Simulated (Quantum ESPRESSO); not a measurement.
Records of electronic-structure calculations.

## Effective band structure of In3GaP4 (In on 75 % of the Ga sites, one arrangement)

It takes space group Amm2 (No. 38, orthorhombic). The conventional cell has a = 4.076 Å, b = 8.152 Å, c = 11.529 Å, α = 90.00°, β = 90.00°, γ = 90.00°. Nearest to In lie 4 P at 2.50 to 2.56 Å. In has 4 P at 2.50 to 2.53 Å nearest. Nearest to Ga lie 4 P at 2.39 to 2.44 Å. Nearest to P lie 4 In at 2.50 Å. Nearest to P lie 1 Ga at 2.39 Å and 3 In at 2.53 Å. Nearest to P lie 2 Ga at 2.44 Å and 2 In at 2.56 Å. It derives from GaP. Farther neighbours are not listed.

| Property | Result |
| --- | --- |
| method | DFT, LDA, plane waves, ultrasoft GBRV pseudopotentials, scalar-relativistic |
| program | Quantum ESPRESSO 7.5 |
| settings of one run | cutoff 544.2 eV, 4×4×4 k-mesh, fd occupations, smearing width 0.02 eV, gbrv-lda-1.5, 98 bands, photon energies (21.2, 40.8, 100, 1486.7, 5414.7) eV, gaussian fwhm 0.3 eV, lorentzian fwhm at zero 0.05 eV, lorentzian slope 0.03 eV per eV, sample temperature 300 K, light linear, analyser angle 54.7 deg from the beam (unpolarised) or the polarisation (linear), emission gaussian fwhm 0.8 eV, DOS method Gaussian |
| cost | 4 runs, 16 min in all on 8 MPI ranks of Arm Neoverse V2, shared host (the runs of this entry) |
| notes | The structure was built from a prototype and need not be the compound’s stable phase. At 1486.7 eV the valence spectrum has its highest listed peaks within 13 eV at 2.0 eV (mixed, P 3p leading), 5.7 eV (mixed, In 5s leading) and 9.6 eV (P 3s), and the deeper In 4d line at 14.1 eV is higher still (without the spin–orbit splitting that a measurement shows). Spin–orbit coupling is left out, which matters for the heavy atoms here. Semilocal Kohn–Sham gaps are too small. |
| least gap of the main run, on its meshes and path | 0.44 eV |
| valence top among the solved points | 0.00 eV, weight 0.97 at (0.00, 0.00, 0.00) of the small cell's zone |
| conduction bottom among the solved points | 0.44 eV, weight 0.79 at (0.00, 0.00, 0.00) of the small cell's zone |
| weight of the stored levels near the edges (6 eV each way at most) held by levels of under half a state | 31 %, in 11.1 levels a point |

In In3GaP4 (In on 75 % of the Ga sites, one arrangement), 51 % of the unfolded weight of the stored levels near the edges (6 eV each way at most) lies in levels of weight 0.8 or more, which follow one band of the small cell, and 31 % in levels under 0.5; close or degenerate levels can share a band's weight without a visible splitting, and the cell has a gap of 0.44 eV. At 21.2 eV the valence spectrum has its highest listed peaks within 10.8 eV at 1.1 eV (P 3p), 2.0 eV (P 3p), 2.8 eV (P 3p) and 5.7 eV (P 3p).

[Hosts, paths, dates, database ids (printed as entryN), source tags and the programs' standing remarks are cut or masked in the printed files.]

[Maps of the electrostatic potential energy from the unnamed code leave out the sawtooth potential of an applied field or a dipole correction, so their vacuum need not be flat; work functions include it.]
